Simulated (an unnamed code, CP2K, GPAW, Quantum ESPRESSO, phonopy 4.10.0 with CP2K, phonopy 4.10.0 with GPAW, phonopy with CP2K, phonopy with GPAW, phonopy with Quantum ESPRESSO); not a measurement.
# SiTe2 (P-3m1): frozen phonons in the unit cell, part 2 of 2

Wanted: relaxed cell and Γ modes of SiTe2 (P-3m1), from more than one program.

Quantum ESPRESSO 7.5; DFT LDA, plane waves, GBRV ultrasoft pseudopotentials (first level; the others are named where they enter).

So far, highest optical zone-centre mode (no LO-TO term) (cm⁻¹): step 5 (from forces to phonons, Quantum ESPRESSO LDA (own cell)) 306.

## Step 8: Force constants by phonopy, GPAW LDA (own cell)

Level of this step: DFT LDA, scalar-relativistic, plane waves, GPAW PAW setups (phonopy 4.10.0 with GPAW).

Contents of phonons.py:

```python
import numpy as np
import phonopy

ph = phonopy.load('phonopy_disp.yaml', produce_fc=False, is_nac=False)
f = np.load('forces.npy')
ph.forces = f - f.mean(axis=1, keepdims=True)
ph.produce_force_constants()
ph.symmetrize_force_constants()
ph.run_qpoints([[0, 0, 0]])
print('THz', np.round(ph.qpoints.frequencies[0], 3))
ph.set_irreps([0, 0, 0], degeneracy_tolerance=0.05)
ph.show_irreps()
```

Command:

```console
$ python phonons.py
```

The program printed:

```text
THz [-0.     0.     0.     2.525  2.525  4.448  6.399  6.399  9.256]

-------------------------------
  Irreducible representations
-------------------------------
q-point: [0. 0. 0.]
Point group: -3m
Point group at q-point: -3m

Original rotation matrices:

     1         2         3         4         5         6
 --------  --------  --------  --------  --------  --------
  1  0  0  -1  0  0   0 -1  0   0  1  0  -1  1  0   1 -1  0
  0  1  0   0 -1  0   1 -1  0  -1  1  0  -1  0  0   1  0  0
  0  0  1   0  0 -1   0  0  1   0  0 -1   0  0  1   0  0 -1

     7         8         9        10        11        12
 --------  --------  --------  --------  --------  --------
  0  1  0   0 -1  0   1 -1  0  -1  1  0  -1  0  0   1  0  0
  1  0  0  -1  0  0   0 -1  0   0  1  0  -1  1  0   1 -1  0
  0  0 -1   0  0  1   0  0 -1   0  0  1   0  0 -1   0  0  1

Transformation matrix:

 1.000 -0.000  0.000
 0.000  1.000  0.000
 0.000  0.000  1.000

Rotation matrices after transformation matrix:

     E         i        C3        S6        C3        S6
 --------  --------  --------  --------  --------  --------
  1  0  0  -1  0  0   0 -1  0   0  1  0  -1  1  0   1 -1  0
  0  1  0   0 -1  0   1 -1  0  -1  1  0  -1  0  0   1  0  0
  0  0  1   0  0 -1   0  0  1   0  0 -1   0  0  1   0  0 -1

    C2'       sgd       C2'       sgd       C2'       sgd
 --------  --------  --------  --------  --------  --------
  0  1  0   0 -1  0   1 -1  0  -1  1  0  -1  0  0   1  0  0
  1  0  0  -1  0  0   0 -1  0   0  1  0  -1  1  0   1 -1  0
  0  0 -1   0  0  1   0  0 -1   0  0  1   0  0 -1   0  0  1

Character table:

  1 (  -0.000): Not found. Try adjusting tolerance value in IRREPS.
    ( 3,   0.0) ( 3, 180.0) ( 0,   0.0) ( 0,   0.0) ( 0,   0.0) ( 0,   0.0)
    ( 1, 180.0) ( 1,   0.0) ( 1, 180.0) ( 1,   0.0) ( 1, 180.0) ( 1,   0.0)

  4 (   2.525): Eg
    ( 2,   0.0) ( 2,   0.0) ( 1, 180.0) ( 1, 180.0) ( 1, 180.0) ( 1, 180.0)
    ( 0,   0.0) ( 0,   0.0) ( 0,   0.0) ( 0,   0.0) ( 0,   0.0) ( 0,   0.0)

  6 (   4.448): A1g
    ( 1,   0.0) ( 1,   0.0) ( 1,   0.0) ( 1,   0.0) ( 1,   0.0) ( 1,   0.0)
    ( 1,   0.0) ( 1,   0.0) ( 1,   0.0) ( 1,   0.0) ( 1,   0.0) ( 1,   0.0)

  7 (   6.399): Eu
    ( 2,   0.0) ( 2, 180.0) ( 1, 180.0) ( 1,   0.0) ( 1, 180.0) ( 1,   0.0)
    ( 0,   0.0) ( 0,   0.0) ( 0,   0.0) ( 0,   0.0) ( 0,   0.0) ( 0,   0.0)

  9 (   9.256): A2u
    ( 1,   0.0) ( 1, 180.0) ( 1,   0.0) ( 1, 180.0) ( 1,   0.0) ( 1, 180.0)
    ( 1, 180.0) ( 1,   0.0) ( 1, 180.0) ( 1,   0.0) ( 1, 180.0) ( 1,   0.0)
```

Numbers from this step:

* highest optical zone-centre mode (no LO-TO term): 308.8 cm⁻¹
* lowest optical zone-centre mode: 84.21 cm⁻¹

No LO-TO term; unit eigenvectors of the mass-weighted matrix. The modes at Γ (shares of kinetic energy by element, %):

```tsv
mode	frequency (cm⁻¹)	Si %	Te %
1	0.0	10	90
2	0.0	10	90
3	0.0	10	90
4	84.2	0	100
5	84.2	0	100
6	148.4	0	100
7	213.4	90	10
8	213.4	90	10
9	308.8	90	10
```

The highest optical mode goes from 306.2 cm⁻¹ in the first level to 308.8 cm⁻¹, in a cell 0.5 % smaller, which alone would push it that way.

## Step 9: Side by side: Quantum ESPRESSO LDA GBRV ultrasoft 40 (own cell) and GPAW LDA 500 (own cell)

Modes are matched by rank at each shared wavevector, so modes of unlike symmetry can be paired where their order differs.

Numbers from this step:

| Item | Value |
| --- | --- |
| root-mean-square difference | 1.11 cm⁻¹ |
| largest difference | 2.57 cm⁻¹ |

Mode numbers are those of the first run; the acoustic modes at Γ are left out. Frequencies side by side, by row:

```tsv
q (reciprocal lattice)	mode	Quantum ESPRESSO LDA GBRV ultrasoft 40 (own cell) (cm⁻¹)	GPAW LDA 500 (own cell) (cm⁻¹)
0 0 0	4	84.7	84.21
0 0 0	5	84.7	84.21
0 0 0	6	148.1	148.4
0 0 0	7	213.1	213.4
0 0 0	8	213.1	213.4
0 0 0	9	306.2	308.8
```

The largest difference on the solved modes is 2.6 cm⁻¹, 0.84 % of the first level's highest frequency.

## Step 10: Relaxing the atoms, CP2K LDA DZVP-MOLOPT-SR-GTH

The cell is kept, and the atoms are brought to rest at this level, so that the force constants belong to its own geometry. Gaussian orbitals (DZVP-MOLOPT-SR-GTH) carry the states and a plane-wave grid the density; both limit the forces.

This step: DFT LDA, Gaussian and plane waves, DZVP-MOLOPT-SR-GTH basis, GTH pseudopotentials (CP2K 2026.2).

Contents of relax.py:

```python
import os
import numpy as np
from ase.io import read, write
from ase.units import Rydberg
from ase.calculators.cp2k import CP2K
from ase.constraints import FixSymmetry
from ase.optimize import BFGS

INP = '''&FORCE_EVAL
 &DFT
  &XC
   &XC_FUNCTIONAL PADE
   &END
  &END
  &MGRID
   REL_CUTOFF 60
  &END
  &QS
   EPS_DEFAULT 1E-12
  &END
  &KPOINTS
   SCHEME MONKHORST-PACK 15 15 1
   GAMMA_CENTERED T
  &END
  &SCF
   EPS_SCF 2E-8
   SCF_GUESS ATOMIC
   ADDED_MOS 8
   &DIAGONALIZATION
   &END
   &MIXING
    METHOD BROYDEN_MIXING
    ALPHA 0.2
    NBUFFER 10
   &END
   &SMEAR
    METHOD FERMI_DIRAC
    ELECTRONIC_TEMPERATURE 1160
   &END
  &END
 &END
&END'''

def calculator(label):
    return CP2K(command='mpirun -n 2 cp2k.psmp -s', label=label, xc=None, basis_set='DZVP-MOLOPT-SR-GTH', basis_set_file='BASIS_MOLOPT',
                potential_file='GTH_POTENTIALS', pseudo_potential='GTH-PADE', cutoff=800 * Rydberg, max_scf=200,
                stress_tensor=False, print_level='MEDIUM', inp=INP)

atoms = read('POSCAR')
atoms.set_constraint(FixSymmetry(atoms, symprec=1e-3))
atoms.calc = calculator('relax')
opt = BFGS(atoms, trajectory='relax.traj')
if not opt.run(fmax=0.002, steps=80):
    raise RuntimeError('relaxation not converged')
print('cell', atoms.cell.cellpar().round(4), 'volume per atom', round(atoms.get_volume() / len(atoms), 4))
```

Contents of POSCAR:

```
Si Te
 1.0000000000000000
     3.7207391107075098    0.0000000000000000    0.0000000000000000
    -1.8603695803537554    3.2222545762932673    0.0000000000000000
     0.0000000000000000    0.0000000000000000   20.0000000000000000
 Si  Te 
   1   2
Direct
  0.0000000000000000  0.0000000000000000  0.5000000000000000
  0.3333333333333333  0.6666666666666666  0.5806707000000000
  0.6666666666666666  0.3333333333333333  0.4193293000000001
```

Command:

```console
$ python relax.py
```

The program printed:

```text
[clock times left out]
Step          Energy          fmax
BFGS:    0     -555.531164        0.021001
BFGS:    1     -555.531176        0.017837
BFGS:    2     -555.531206        0.000049
cell [  3.7207   3.7207  20.      90.      90.     120.    ] volume per atom 79.9278
```

Hardly anything moved in the relaxation; the energy changed by under 0.2 meV an atom.

Worked out from the results:

```yaml
area_per_atom: 3.996 Å²
```

The free energy falls by 0.0 meV an atom, and the optimiser's largest gradient ends at 4.9e-5 eV/Å.

## Step 11: Displaced cells, CP2K LDA DZVP-MOLOPT-SR-GTH

In this tall cell the chosen directions point almost along c, so the in-plane shifts are only some thousandths of an Å and the in-plane and shear modes carry more noise.

Contents of forces.py:

```python
import os
import numpy as np
from ase.io import read, write
from ase.units import Rydberg
from ase.calculators.cp2k import CP2K
from glob import glob

INP = '''&FORCE_EVAL
 &DFT
  &XC
   &XC_FUNCTIONAL PADE
   &END
  &END
  &MGRID
   REL_CUTOFF 60
  &END
  &QS
   EPS_DEFAULT 1E-12
  &END
  &KPOINTS
   SCHEME MONKHORST-PACK 15 15 1
   GAMMA_CENTERED T
  &END
  &SCF
   EPS_SCF 2E-8
   SCF_GUESS ATOMIC
   ADDED_MOS 8
   &DIAGONALIZATION
   &END
   &MIXING
    METHOD BROYDEN_MIXING
    ALPHA 0.2
    NBUFFER 10
   &END
   &SMEAR
    METHOD FERMI_DIRAC
    ELECTRONIC_TEMPERATURE 1160
   &END
  &END
 &END
&END'''

def calculator(label):
    return CP2K(command='mpirun -n 2 cp2k.psmp -s', label=label, xc=None, basis_set='DZVP-MOLOPT-SR-GTH', basis_set_file='BASIS_MOLOPT',
                potential_file='GTH_POTENTIALS', pseudo_potential='GTH-PADE', cutoff=800 * Rydberg, max_scf=200,
                stress_tensor=False, print_level='MEDIUM', inp=INP)

forces = []
for name in sorted(glob('POSCAR-*')):
    atoms = read(name, format='vasp')
    atoms.calc = calculator(name.replace('POSCAR', 'disp'))
    forces.append(atoms.get_forces())
    print(name, 'energy', round(atoms.get_potential_energy(), 6), 'eV  largest force', round(float(abs(forces[-1]).max()), 5), 'eV/A', flush=True)
    atoms.calc.close()
np.save('forces.npy', np.array(forces))
```

Changes to POSCAR since step 10:

```diff
@@ -9,3 +9,3 @@
   0.0000000000000000  0.0000000000000000  0.5000000000000000
-  0.3333333333333333  0.6666666666666666  0.5806707000000000
-  0.6666666666666666  0.3333333333333333  0.4193293000000001
+  0.3333333333333333  0.6666666666666666  0.5807703000000001
+  0.6666666666666666  0.3333333333333333  0.4192297000000000
```

Contents of displace.py:

```python
import phonopy
from phonopy.interface.calculator import read_crystal_structure, write_supercells_with_displacements

cell, info = read_crystal_structure('POSCAR', interface_mode='vasp')
ph = phonopy.Phonopy(cell, supercell_matrix=[1, 1, 1], primitive_matrix='P')
ph.generate_displacements(distance=0.02)
write_supercells_with_displacements('vasp', ph.supercell, ph.supercells_with_displacements)
ph.save('phonopy_disp.yaml')
print(len(ph.supercells_with_displacements), 'displaced supercells of', len(ph.supercell), 'atoms')
```

Command:

```console
$ python displace.py
$ python forces.py
```

The program printed:

```text
POSCAR-001 energy -555.529471 eV  largest force 0.17376 eV/A
POSCAR-002 energy -555.529777 eV  largest force 0.14214 eV/A
POSCAR-003 energy -555.529717 eV  largest force 0.15088 eV/A
```

The largest force components lie between 0.14 and 0.17 eV/Å.

## Step 12: From forces to phonons, CP2K LDA DZVP-MOLOPT-SR-GTH

phonons.py is that of step 8.

Command:

```console
$ python phonons.py
```

The program printed:

```text
THz [-0.    -0.     0.     2.549  2.549  4.483  6.35   6.35   9.237]

-------------------------------
  Irreducible representations
-------------------------------
q-point: [0. 0. 0.]
Point group: -3m
Point group at q-point: -3m

Original rotation matrices:

     1         2         3         4         5         6
 --------  --------  --------  --------  --------  --------
  1  0  0  -1  0  0   0 -1  0   0  1  0  -1  1  0   1 -1  0
  0  1  0   0 -1  0   1 -1  0  -1  1  0  -1  0  0   1  0  0
  0  0  1   0  0 -1   0  0  1   0  0 -1   0  0  1   0  0 -1

     7         8         9        10        11        12
 --------  --------  --------  --------  --------  --------
[...]
Transformation matrix:

 1.000  0.000  0.000
 0.000  1.000  0.000
 0.000  0.000  1.000

Rotation matrices after transformation matrix:

     E         i        C3        S6        C3        S6
 --------  --------  --------  --------  --------  --------
[...]
C2'       sgd       C2'       sgd       C2'       sgd
 --------  --------  --------  --------  --------  --------
[...]
1  0  0  -1  0  0   0 -1  0   0  1  0  -1  1  0   1 -1  0
  0  0 -1   0  0  1   0  0 -1   0  0  1   0  0 -1   0  0  1

Character table:

  1 (  -0.000): Not found. Try adjusting tolerance value in IRREPS.
    ( 3,   0.0) ( 3, 180.0) ( 0,   0.0) ( 0,   0.0) ( 0,   0.0) ( 0,   0.0)
    ( 1, 180.0) ( 1,   0.0) ( 1, 180.0) ( 1,   0.0) ( 1, 180.0) ( 1,   0.0)

  4 (   2.549): Eg
    ( 2,   0.0) ( 2,   0.0) ( 1, 180.0) ( 1, 180.0) ( 1, 180.0) ( 1, 180.0)
[...]
6 (   4.483): A1g
[...]
7 (   6.350): Eu
[...]
9 (   9.237): A2u
    ( 1,   0.0) ( 1, 180.0) ( 1,   0.0) ( 1, 180.0) ( 1,   0.0) ( 1, 180.0)
    ( 1, 180.0) ( 1,   0.0) ( 1, 180.0) ( 1,   0.0) ( 1, 180.0) ( 1,   0.0)
```

Worked out from the results:

```
highest optical zone-centre mode (no LO-TO term) : 308.1 cm⁻¹
lowest optical zone-centre mode                  : 85.01 cm⁻¹
```

No LO-TO term; unit eigenvectors of the mass-weighted matrix. The modes at Γ (shares of kinetic energy by element, %):

```tsv
mode	frequency (cm⁻¹)	Si %	Te %
1	0.0	10	90
2	0.0	10	90
3	0.0	10	90
4	85.0	0	100
5	85.0	0	100
6	149.5	0	100
7	211.8	90	10
8	211.8	90	10
9	308.1	90	10
```

The highest optical mode goes from 306.2 cm⁻¹ in the first level to 308.1 cm⁻¹ in the same cell.

## Step 13: The two compared: Quantum ESPRESSO LDA GBRV ultrasoft 40 (own cell) and CP2K LDA DZVP-MOLOPT-SR-GTH 800

Modes are paired by rank here, not by symmetry.

Numbers from this step:

```
root-mean-square difference : 1.24 cm⁻¹
largest difference          : 1.93 cm⁻¹
```

Mode numbers are those of the first run; the acoustic modes at Γ are left out. Frequencies side by side, by row:

```tsv
q (reciprocal lattice)	mode	Quantum ESPRESSO LDA GBRV ultrasoft 40 (own cell) (cm⁻¹)	CP2K LDA DZVP-MOLOPT-SR-GTH 800 (cm⁻¹)
0 0 0	4	84.7	85.01
0 0 0	5	84.7	85.01
0 0 0	6	148.1	149.5
0 0 0	7	213.1	211.8
0 0 0	8	213.1	211.8
0 0 0	9	306.2	308.1
```

The largest difference on the solved modes is 1.93 cm⁻¹, 0.63 % of the first level's highest frequency.

## Step 14: The ladder

Results are set side by side.

Optical modes at the zone centre, no LO-TO term. Levels:

```tsv
level	volume (Å³/atom)	highest (cm⁻¹)	median (cm⁻¹)	lowest optical (cm⁻¹)	imaginary modes
Quantum ESPRESSO LDA GBRV ultrasoft 40 (own cell)	79.93	306.2	180.6	84.7	0
GPAW LDA 500 (own cell)	79.53	308.8	180.9	84.2	0
CP2K LDA DZVP-MOLOPT-SR-GTH 800	79.93	308.1	180.7	85	0
```

The highest mode spans 306.2 to 308.8 cm⁻¹ over the rows.

## Step 15: What came out

| Quantity | Value |
| --- | --- |
| space group after relaxation | P-3m1 |
| highest and lowest optical mode, Quantum ESPRESSO LDA GBRV ultrasoft 40 (own cell) | 306 and 85 cm⁻¹ |
| highest and lowest optical mode, GPAW LDA 500 (own cell) | 309 and 84 cm⁻¹ |
| highest and lowest optical mode, CP2K LDA DZVP-MOLOPT-SR-GTH 800 | 308 and 85 cm⁻¹ |
| highest optical zone-centre mode (no LO-TO term) (first level) | 306.2 cm⁻¹ |

**Reading.** With Quantum ESPRESSO LDA the optical modes of SiTe2 at the zone centre run from 85 to 306 cm⁻¹, so it is stable at Γ. In the first level's cell, CP2K LDA DZVP-MOLOPT-SR-GTH 800 misses Quantum ESPRESSO LDA GBRV ultrasoft 40 by 0.40 % of its highest frequency (root mean square). Each in its own relaxed cell, GPAW LDA 500 misses Quantum ESPRESSO LDA GBRV ultrasoft 40 by 0.36 % of its highest frequency (root mean square). GPAW LDA 500 (own cell) and CP2K LDA DZVP-MOLOPT-SR-GTH 800 stand 0.38 % apart by the same measure. Where modes are paired by rank, a crossing of modes can hide larger changes than these shares show. No row of the table has an imaginary mode at the zone centre; other wavevectors were not solved. These are harmonic frequencies at zero temperature: anharmonic shifts and linewidths and thermal expansion are left out. Spin-orbit coupling is left out, which can matter for the heavy elements here. The sheet is repeated along c with vacuum between and no cut of the Coulomb interaction. The functional closes or nearly closes the gap here, so the crystal was run with smearing as for a metal, whatever it is in nature. The unnamed code's run uses PAW files made for PBE under another functional. The sheet was typed on a prototype. The electrons are smeared by 0.0999611 and 0.1 eV in the forces, which acts like an electron temperature; in a metal or semimetal, modes can move by several per cent with it and with the k mesh.

[Host names and launcher messages were left out of these logs when they were recorded.]

[Logs are printed without paths, hosts, clocks, repeated set-up lines and the standing remarks that a program may print on its own settings, such as how far it seeks lower states.]

[Hosts, paths, dates, database ids (printed as entryN), source tags and the programs' standing remarks are cut or masked in the printed files.]
